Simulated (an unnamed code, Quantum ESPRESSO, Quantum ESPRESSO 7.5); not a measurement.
# 1T-GeS2, layer by layer

Aim: screening, gap and ionisation potential of 1T-GeS2 against the number of layers.

Method: plane-wave DFT, RPBE, GBRV ultrasoft pseudopotentials made under PBE (geometry by the unnamed code with PAW datasets; geometry under PBE and PBE-D3(BJ)), in Quantum ESPRESSO 7.5.

**1. The starting structure**

The cell holds 3 atoms: 2 S and 1 Ge. Cell: a = 3.450 Å, b = 3.450 Å, c = 18.789 Å, α = 90.0°, β = 90.0°, γ = 120.0°. It derives from GeS2. Vacuum lies along c.

This sheet is a model structure: its symmetry is held, and its stability is not tested here.

**2. Geometry from the unnamed code, 1 layer**

The geometry comes first, from a plane-wave PAW code, so that the later runs on this slab share one structure.

File input.yaml:

```yaml
crystal:
  lattice:
    - [3.45, 0.0, 0.0]
    - [-1.725, 2.9877876431, 0.0]
    - [0.0, 0.0, 18.788854382]
  atoms:
    - { symbol: S, position: [0.6666666667, 0.3333333333, 0.4523958634] }
    - { symbol: Ge, position: [0.0, 0.0, 0.5] }
    - { symbol: S, position: [0.3333333333, 0.6666666667, 0.5476041366] }
kpoints:
  mp_grid: { grid: [12, 12, 1] }
hamiltonian:
  xc: pbe
scf:
  occupations: { method: fermi_dirac, width: 0.05 }
  convergence: { dr2_threshold: 1.0e-08 }
efield:
  axis: 3
  dipole_correction: true
  ramp_position: 0.97
  ramp_width: 0.04
relax:
  f_tol: 0.01
  cell: { fix: [c, alpha, beta] }
output:
  write_potential: true
  write_density: true
  volumetric_format: npy
```

Run with:

```
$ dft run input.yaml --threads 4 --pin off --max-ram 8192MiB --backend cpu --events-out ev --progress --plain --runs-dir out
```

Numbers of over 12 decimals in the logs are rounded to 6 here.

What it wrote:

```text
Warning: relax.cell: scf.convergence.dr2_threshold = 1e-8 eV is looser than the 3e-10 eV advised for a relaxation that steers and ends on the stress (1e-10 eV for each atom of the cell: 3). What an SCF threshold leaves in a stress goes as its square root, and in the free energy as the threshold itself, and one threshold admits the most on a small cell: [figures from the program's tests cut] Set scf.convergence.dr2_threshold to 3e-10 eV or tighter. The threshold is an SCF's pass mark: one that does not reach it within its budget of iterations ends unconverged, or closes short of it on a stop that the run arms, and scf.convergence.dr2_threshold's page says what that costs each kind of run
Engine: dft, aarch64-unknown-linux-gnu
Pseudopotentials: kind: paw
Pseudopotential: S, paw, valence charge 6, recommended cutoff 420 eV (normal), S.paw
Pseudopotential: Ge, paw, valence charge 14, recommended cutoff 420 eV (normal), Ge.paw
Functional definition: PBE
  parameter kappa = 0.804
  parameter beta = 0.066725
  exchange = pbe_x(kappa = kappa, mu = beta*pi^2/3)
  correlation = pbe_c(beta = beta)
Crystal: 3 atoms, lattice volume = 193.673 Å³
Basis set: ecut = 420 eV, 3747 PW (Γ), exchange–correlation on 48×48×256 points (8 copies of the dense FFT grid, shifted against one another)
Bands: 17, of which v1, the nominal top of the filled ones, is band 13 counted from 1 (12 counted from 0)
Symmetry: 6 space group operations
k-points: 19 of 144 (time reversal used)
Non-local potential: S, projectors of the file, l = 0: 2, l = 1: 2, l = 2: 2
Non-local potential: Ge, projectors of the file, l = 0: 2, l = 1: 2, l = 2: 3, l = 3: 1
PAW form: soft (Blöchl's): semilocal exchange-correlation on the pseudo side does not see the compensation charge
PAW one-centre angular grid: S, 110 points (default); XC on 64 Gauss nodes
PAW one-centre angular grid: Ge, 590 points (default); XC on 64 Gauss nodes
Initial density: superposition of atomic densities (neutral atoms: chi_scale 0, normalization atom), corrected by the library's trained network
Initial wavefunctions: pseudopotential atomic-orbital guess
Functional: x = pbe(κ = 0.804, μ = 0.219515), c = pbe(β = 0.066725)
SCF iter   1: F=—  HF=-6096.414757 eV  |F-HF|=—  |Δ(HF+E_count)|=         —  Δρ=2.86e-3  dr2=1.14e-2  ethr=1.77e-3  p=0.000 e·Å  D=1.00e-4 V/Å  ΔV_dip=-0.00 eV  dr2_dipole=3.81e-9  V_vac-E_F(+/−)=5.06/5.06 eV  ⟨swp⟩=9.6  Hψ=2429  notcnv=0
efield: sawtooth ramp at fractional position 0.9700 (set: `efield.ramp_position`, or a place that a band, a saddle search or an elastic batch's reference lends), width 0.0400; the density the first Hamiltonian is built on has a dipole p = 0.000 e·Å; the dipole correction subtracts the counter field D = 1.00e-4 V/Å, which shifts the + side's vacuum level by -0.00 eV against the − side's; the planar-averaged density in the ramp window peaks in size at 2.8e-5 e/Å³
preconditioner: auto → none  [insulator: Δε(μ)=1.251 eV  Ē_g=18.577 eV  σ=0.050 eV  W_gap=1.00  n_scr=10 (ndim 8)  ℏωp=13.6 eV  f_vac=0.707  D(μ)=0.00/eV (n_scr^D=0)  ε∞_Penn≈1.5]
SCF iter   2: F=—  HF=-6096.409774 eV  |F-HF|=—  |Δ(HF+E_count)|=   4.98e-3  Δρ=1.04e-3  dr2=1.36e-3  ethr=4.39e-5  p=0.000 e·Å  D=5.79e-5 V/Å  ΔV_dip=-0.00 eV  dr2_dipole=3.23e-8  V_vac-E_F(+/−)=5.07/5.07 eV  ⟨swp⟩=2.7  Hψ=818  notcnv=0
SCF iter   3: F=—  HF=-6096.410639 eV  |F-HF|=—  |Δ(HF+E_count)|=   8.65e-4  Δρ=3.26e-4  dr2=3.37e-4  ethr=5.24e-6  p=-0.000 e·Å  D=-1.27e-4 V/Å  ΔV_dip=0.00 eV  dr2_dipole=3.32e-7  V_vac-E_F(+/−)=5.14/5.14 eV  ⟨swp⟩=2.8  Hψ=585  notcnv=0
SCF iter   4: F=—  HF=-6096.410809 eV  |F-HF|=—  |Δ(HF+E_count)|=   1.70e-4  Δρ=1.07e-4  dr2=1.90e-5  ethr=1.30e-6  p=0.000 e·Å  D=1.95e-4 V/Å  ΔV_dip=-0.00 eV  dr2_dipole=9.47e-7  V_vac-E_F(+/−)=5.12/5.12 eV  ⟨swp⟩=2.5  Hψ=506  notcnv=0
SCF iter   5: F=—  HF=-6096.410898 eV  |F-HF|=—  |Δ(HF+E_count)|=   8.94e-5  Δρ=6.90e-5  dr2=7.16e-5  ethr=7.30e-8  p=-0.001 e·Å  D=-8.35e-4 V/Å  ΔV_dip=0.02 eV  dr2_dipole=1.54e-5  V_vac-E_F(+/−)=5.13/5.11 eV  ⟨swp⟩=3.9  Hψ=739  notcnv=0
SCF iter   6: F=—  HF=-6096.410887 eV  |F-HF|=—  |Δ(HF+E_count)|=   1.08e-5  Δρ=1.48e-5  dr2=7.60e-7  ethr=7.30e-8  p=0.000 e·Å  D=2.24e-5 V/Å  ΔV_dip=-0.00 eV  dr2_dipole=2.65e-8  V_vac-E_F(+/−)=5.12/5.12 eV  ⟨swp⟩=2.9  Hψ=491  notcnv=0
SCF iter   7: F=—  HF=-6096.410886 eV  |F-HF|=—  |Δ(HF+E_count)|=   1.19e-6  Δρ=4.41e-6  dr2=4.10e-8  ethr=2.92e-9  p=-0.000 e·Å  D=-1.54e-5 V/Å  ΔV_dip=0.00 eV  dr2_dipole=1.67e-11  V_vac-E_F(+/−)=5.12/5.12 eV  ⟨swp⟩=2.1  Hψ=591  notcnv=0
SCF iter   8: F=-6096.410886 eV  HF=-6096.410886 eV  |F-HF|=3.32e-9  |Δ(HF+E_count)|=  6.54e-10  Δρ=7.58e-7  dr2=1.05e-9  ethr=3.85e-11  p=-0.000 e·Å  D=-1.30e-5 V/Å  ΔV_dip=0.00 eV  dr2_dipole=9.22e-13  V_vac-E_F(+/−)=5.12/5.12 eV  ⟨swp⟩=11.1  Hψ=2377  notcnv=0
SCF 1 converged in 8 iterations: F = -6096.410886 eV  dr2 = 1.05e-9
  greatest PAW one-centre occupation: 0.999 electrons in one spin orbital (limit 2), on the Ge atom at site 1 (counted from 0), in its partial waves of l = 2
relax step   1: F+E_penalty+E_count = -6096.41088620 eV  Δ(F+E_penalty+E_count) = +0.000e0 eV  max|allowed force component| = 6.326e0 eV/Å  Δτ_max = 0.0000 Å  P = +11.881 GPa  Ω = 193.673 Å³  fix = [c, alpha, beta]  reactions: c +9.361 GPa  (8 SCF iters, accepted)
Crystal: 3 atoms, lattice volume = 199.318 Å³
Basis set: ecut = 420 eV, 3873 PW (Γ), exchange–correlation on 48×48×256 points (8 copies of the dense FFT grid, shifted against one another)
Initial density: handed on by an earlier stage of this run
Initial wavefunctions: those handed on with the density
iter 1 solved again at ethr=7.68e-4 eV; its pass at ethr=3.10e-3 eV (dr2=2.00e-1 eV) is discarded
SCF iter   1: F=—  HF=-6098.680182 eV  |F-HF|=—  |Δ(HF+E_count)|=         —  Δρ=7.90e-3  dr2=1.99e-1  ethr=7.68e-4  p=-0.000 e·Å  D=-1.27e-5 V/Å  ΔV_dip=0.00 eV  dr2_dipole=2.10e-11  V_vac-E_F(+/−)=5.42/5.42 eV  ⟨swp⟩=1.3  Hψ=2492  notcnv=0
efield: sawtooth ramp at fractional position 0.9700 (set: `efield.ramp_position`, or a place that a band, a saddle search or an elastic batch's reference lends), width 0.0400; the density the first Hamiltonian is built on has a dipole p = -0.000 e·Å; the dipole correction subtracts the counter field D = -1.27e-5 V/Å, which shifts the + side's vacuum level by +0.00 eV against the − side's; the planar-averaged density in the ramp window peaks in size at 1.2e-5 e/Å³
[...]
SCF 3 converged in 9 iterations: F = -6099.568393 eV  dr2 = 3.31e-10
relax step   3: F+E_penalty+E_count = -6099.56839336 eV  Δ(F+E_penalty+E_count) = -9.338e-1 eV  max|allowed force component| = 1.304e0 eV/Å  Δτ_max = 0.1945 Å  P = +1.303 GPa  Ω = 197.382 Å³  energy of the carried Pulay correction = -2.076e-4 eV  fix = [c, alpha, beta]  reactions: c +2.722 GPa  (9 SCF iters, accepted)
[...]
relax step   4: F+E_penalty+E_count = -6099.66033773 eV  Δ(F+E_penalty+E_count) = -9.194e-2 eV  max|allowed force component| = 5.642e-1 eV/Å  Δτ_max = 0.1704 Å  P = +0.084 GPa  Ω = 186.084 Å³  energy of the carried Pulay correction = +4.373e-4 eV  fix = [c, alpha, beta]  reactions: c -1.410 GPa  (9 SCF iters, accepted)
[...]
relax step   5: F+E_penalty+E_count = -6099.70847193 eV  Δ(F+E_penalty+E_count) = -4.813e-2 eV  max|allowed force component| = 1.068e-1 eV/Å  Δτ_max = 0.0646 Å  P = +0.217 GPa  Ω = 192.324 Å³  energy of the carried Pulay correction = +7.649e-5 eV  fix = [c, alpha, beta]  reactions: c +0.250 GPa  (8 SCF iters, accepted)
[...]
relax step   6: F+E_penalty+E_count = -6099.70949463 eV  Δ(F+E_penalty+E_count) = -1.023e-3 eV  max|allowed force component| = 1.974e-2 eV/Å  Δτ_max = 0.0072 Å  P = -0.063 GPa  Ω = 193.530 Å³  energy of the carried Pulay correction = +8.081e-6 eV  fix = [c, alpha, beta]  reactions: c -0.042 GPa  (8 SCF iters, accepted)
[...]
relax step   7: F+E_penalty+E_count = -6099.70961917 eV  Δ(F+E_penalty+E_count) = -1.245e-4 eV  max|allowed force component| = 5.550e-4 eV/Å  Δτ_max = 0.0008 Å  P = -0.000 GPa  Ω = 193.155 Å³  energy of the carried Pulay correction = +2.932e-5 eV  fix = [c, alpha, beta]  reactions: c +0.004 GPa  (6 SCF iters, accepted)
Initial wavefunctions: pseudopotential atomic-orbital guess (no wavefunctions were taken with the density)
iter 1 solved again at ethr=1.26e-6 eV; its pass at ethr=3.10e-3 eV (dr2=3.27e-4 eV) is discarded
SCF iter   1: F=—  HF=-6099.709721 eV  |F-HF|=—  |Δ(HF+E_count)|=         —  Δρ=3.79e-6  dr2=1.58e-8  ethr=1.26e-6  p=-0.000 e·Å  D=-1.20e-5 V/Å  ΔV_dip=0.00 eV  dr2_dipole=1.25e-10  V_vac-E_F(+/−)=6.07/6.07 eV  ⟨swp⟩=3.2  Hψ=2941  notcnv=0
efield: sawtooth ramp at fractional position 0.9700 (set: `efield.ramp_position`, or a place that a band, a saddle search or an elastic batch's reference lends), width 0.0400; the density the first Hamiltonian is built on has a dipole p = -0.000 e·Å; the dipole correction subtracts the counter field D = -1.20e-5 V/Å, which shifts the + side's vacuum level by +0.00 eV against the − side's; the planar-averaged density in the ramp window peaks in size at 1.2e-5 e/Å³
eigensolver tolerance schedule: the retry pair's looser diagonalisation over-reported the residual by 20760.04 of it (diagonalisation noise at an unbounded share of the residual, at the tolerance the schedule requests for it); recorded, not acted on — ethr = c·dr2/N_el stays at c = 1.0e-1
preconditioner: auto → none  [insulator: Δε(μ)=0.742 eV  Ē_g=10.172 eV  σ=0.050 eV  W_gap=1.00  n_scr=10 (ndim 8)  ℏωp=10.7 eV  f_vac=0.662  D(μ)=0.00/eV (n_scr^D=0)  ε∞_Penn≈2.1]
SCF iter   2: F=—  HF=-6099.709601 eV  |F-HF|=—  |Δ(HF+E_count)|=   1.20e-4  Δρ=3.27e-6  dr2=1.44e-8  ethr=6.06e-11  p=-0.000 e·Å  D=-4.38e-6 V/Å  ΔV_dip=0.00 eV  dr2_dipole=1.69e-9  V_vac-E_F(+/−)=6.07/6.07 eV  ⟨swp⟩=4.1  Hψ=1053  notcnv=0
SCF iter   3: F=—  HF=-6099.709601 eV  |F-HF|=—  |Δ(HF+E_count)|=   9.52e-9  Δρ=1.93e-6  dr2=1.18e-8  ethr=5.53e-11  p=-0.000 e·Å  D=-1.81e-5 V/Å  ΔV_dip=0.00 eV  dr2_dipole=2.57e-9  V_vac-E_F(+/−)=6.07/6.07 eV  ⟨swp⟩=2.0  Hψ=562  notcnv=0
SCF iter   4: F=—  HF=-6099.709601 eV  |F-HF|=—  |Δ(HF+E_count)|=  8.81e-10  Δρ=1.59e-6  dr2=1.58e-8  ethr=4.55e-11  p=-0.000 e·Å  D=-1.03e-6 V/Å  ΔV_dip=0.00 eV  dr2_dipole=4.03e-9  V_vac-E_F(+/−)=6.07/6.07 eV  ⟨swp⟩=2.1  Hψ=400  notcnv=0
SCF iter   5: F=-6099.709601 eV  HF=-6099.709601 eV  |F-HF|=2.04e-9  |Δ(HF+E_count)|=   2.79e-9  Δρ=4.99e-7  dr2=1.80e-9  ethr=3.85e-11  p=-0.000 e·Å  D=-7.36e-6 V/Å  ΔV_dip=0.00 eV  dr2_dipole=4.61e-10  V_vac-E_F(+/−)=6.07/6.07 eV  ⟨swp⟩=7.8  Hψ=2299  notcnv=0
SCF 8 converged in 5 iterations: F = -6099.709601 eV  dr2 = 1.80e-9
relax step   8: F+E_penalty+E_count = -6099.70960132 eV  Δ(F+E_penalty+E_count) = +1.785e-5 eV  max|allowed force component| = 5.843e-4 eV/Å  Δτ_max = 0.0000 Å  P = -0.004 GPa  Ω = 193.155 Å³  fix = [c, alpha, beta]  reactions: c +0.001 GPa  stress off target by 5.95e-3 GPa on what of the cell is left free  SCF on the basis re-selected at this cell (its energy is not comparable with the rows above)  (5 SCF iters)
basis re-selected at this cell: Δ(F+E_penalty+E_count) = +1.785e-5 eV, ΔP = -0.003 GPa vs the last step (what re-selecting the basis moved, of the pressure what is left beyond the Pulay correction that the steps carried, after the strain that the cell walked since its last selection, with what the two solves' SCF thresholds leave and, on support functions, any second-order correction that the steps lacked; it is no m [...]
SCF converged after 5 iterations
Free energy (F): -6099.709601 eV
Harris-Foulkes:  -6099.709601 eV  (|F-HF|=2.04e-9)
Internal energy: -6099.709561 eV  (E = F + TS)
E sigma→0 (E₀):  -6099.709581 eV
Entropy (-TS):   -0.000041 eV (-0.014 meV/atom)
Fermi energy:    -2.108964 eV
Dipole field:    D = -0.000037 V/Å  (p = -0.000039 e·Å, saw-weighted, corrected)
Work function:   Φ+ = 6.0729 eV   Φ− = 6.0722 eV
Levels:          The Fermi level and band energies are counted from a zero that moves with the ramp; work functions are not
--- Per-component energies (eV) ---
  E_band       = -394.009114
  E_kinetic    = 323.759219
  E_local      = -14569.255579  (includes V_loc(G=0)·N_el)
  E_nonlocal   = 478.325988
  E_hartree    = 6969.269655
  E_xc         = -268.479878
  E_vxc        = -237.914078  (∫ρ·V_xc dr)
  E_paw        = -3223.297307  (= ΣΔE_a)
  E_vpaw       = -327.463531  (= ΣTr[D̂ρ^β])
  E_aug_tail   = 0.000321  (compensation charges beyond the density's cutoff)
  E_efield     = 0.000000  (sawtooth field / dipole correction)
  E_vefield    = 0.000180  (∫n·V_field dr)
  E_ewald      = 4189.968021
  E_smearing   = -0.000041  (= −TS)
  E_closure    = -0.000000  (closes the sum)
  Σ components = -6099.709601   (vs F -6099.709601, Δ=0.00e0)
--- Forces (eV/Å), atoms counted from 1 ---
  atom   1  S      0.00000000    -0.00000000    -0.00039183
  atom   2  Ge    -0.00000000    -0.00000000    -0.00018778
  atom   3  S      0.00000000     0.00000000     0.00058658
  max |Σ_I F_I| component: 6.97e-6 eV/Å
--- Stress (GPa, compression-positive) ---
       -0.005954       0.000000       0.000000
        0.000000      -0.005954       0.000000
        0.000000       0.000000       0.001140
  P = ⅓ Tr σ = -0.0036 GPa (-0.036 kbar)
--- Band table (eV; the first three rows and the last of 19) ---
  k-point 0: bands = [... 9 lower, -3.0460, -3.0460, -2.6962, -2.6962, -0.2819, 1.5063, 2.3741, 2.3741]
  k-point 1: bands = [... 9 lower, -3.6091, -3.3972, -3.0307, -2.5447, 0.0921, 1.8953, 2.4116, 2.5670]
  k-point 2: bands = [... 9 lower, -3.9454, -3.8854, -3.5070, -2.5075, 0.1366, 2.1929, 3.0358, 3.2520]
  k-point 18: bands = [... 9 lower, -6.7951, -6.4220, -3.4278, -3.4278, -0.3851, 3.6199, 3.6199, 4.7427]
--- Relaxed structure (7 steps of the walk, 7 accepted, 1 SCFs on fresh bases) ---
  F+E_penalty+E_count = -6099.70960132 eV   max|allowed force component| = 5.843e-4 eV/Å   (the final SCF, on the basis selected at the relaxed cell)
  cell:  # Å, volume = 193.1547 Å³
    - [3.445380, -1.7096401010092367e-19, 0]
    - [-1.722690, 2.983787, 0]
    - [0, 0, 18.788854382]
  atoms:
    - { symbol: S, position: [0.666667, 0.333333, 0.425678] }
    - { symbol: Ge, position: [0, 0, 0.500000] }
    - { symbol: S, position: [0.333333, 0.666667, 0.574321] }
```

The job ended after 9.2 s (4 threads of Arm Neoverse V2, shared host; peak memory 0.45 GiB).

The steps of the relaxation:

```
step  energy less that of the first step (eV)  largest force component (eV/Å)  pressure (GPa)  volume (Å³)
   1                                   0.0000                          6.3259           11.88       193.67
   2                                  -2.2237                          3.5674            4.99       199.32
   3                                  -3.1575                          1.3043            1.30       197.38
   4                                  -3.2495                          0.5642            0.08       186.08
   5                                  -3.2976                          0.1068            0.22       192.32
   6                                  -3.2986                          0.0197           -0.06       193.53
   7                                  -3.2987                          0.0006            0.00       193.15
  8*                                  -3.2987                          0.0006            0.00       193.15
```

Relaxation steps marked * repeat the geometry before them on a plane-wave basis chosen anew for their cell, so energy and pressure can jump there.

```
cell as run  before  after  change
      a (Å)   3.450  3.445  -0.1 %
      b (Å)   3.450  3.445  -0.1 %
```

The atoms that moved most (Å, along periodic axes as changes of fractional coordinates times the final cell, across vacuum about the mean position):

```
atom     dx     dy      dz  length
  S1  0.000  0.000  -0.502   0.502
  S3  0.000  0.000   0.502   0.502
```

The relaxed structure:

```xyz
3
Lattice="3.4454 0.0000 0.0000 -1.7227 2.9838 0.0000 0.0000 0.0000 18.7889" Properties=species:S:1:pos:R:3
S     1.7227    0.9946    7.9980
Ge    0.0000    0.0000    9.3944
S     0.0000    1.9892   10.7908
```

Numbers from this step:

```
free energy                                                      : -6099.7096 eV
Fermi energy                                                     : -2.109 eV
gap by band count                                                : 0.7418 eV
symmetry operations                                              : 6
dipole along the normal                                          : -3.92e-5 e·Å
vacuum level at the upper face over a Fermi level inside the gap : 6.073 eV
vacuum level at the lower face over a Fermi level inside the gap : 6.072 eV
```

(Part 1 of 8 ends here.)

[Logs are printed without paths, hosts, clocks, repeated set-up lines and the standing remarks that a program may print on its own settings, such as how far it seeks lower states.]

[Hosts, paths, dates, database ids (printed as entryN), source tags and the programs' standing remarks are cut or masked in the printed files.]

[Maps of the electrostatic potential energy from the unnamed code leave out the sawtooth potential of an applied field or a dipole correction, so their vacuum need not be flat; planar profiles and work functions include it.]
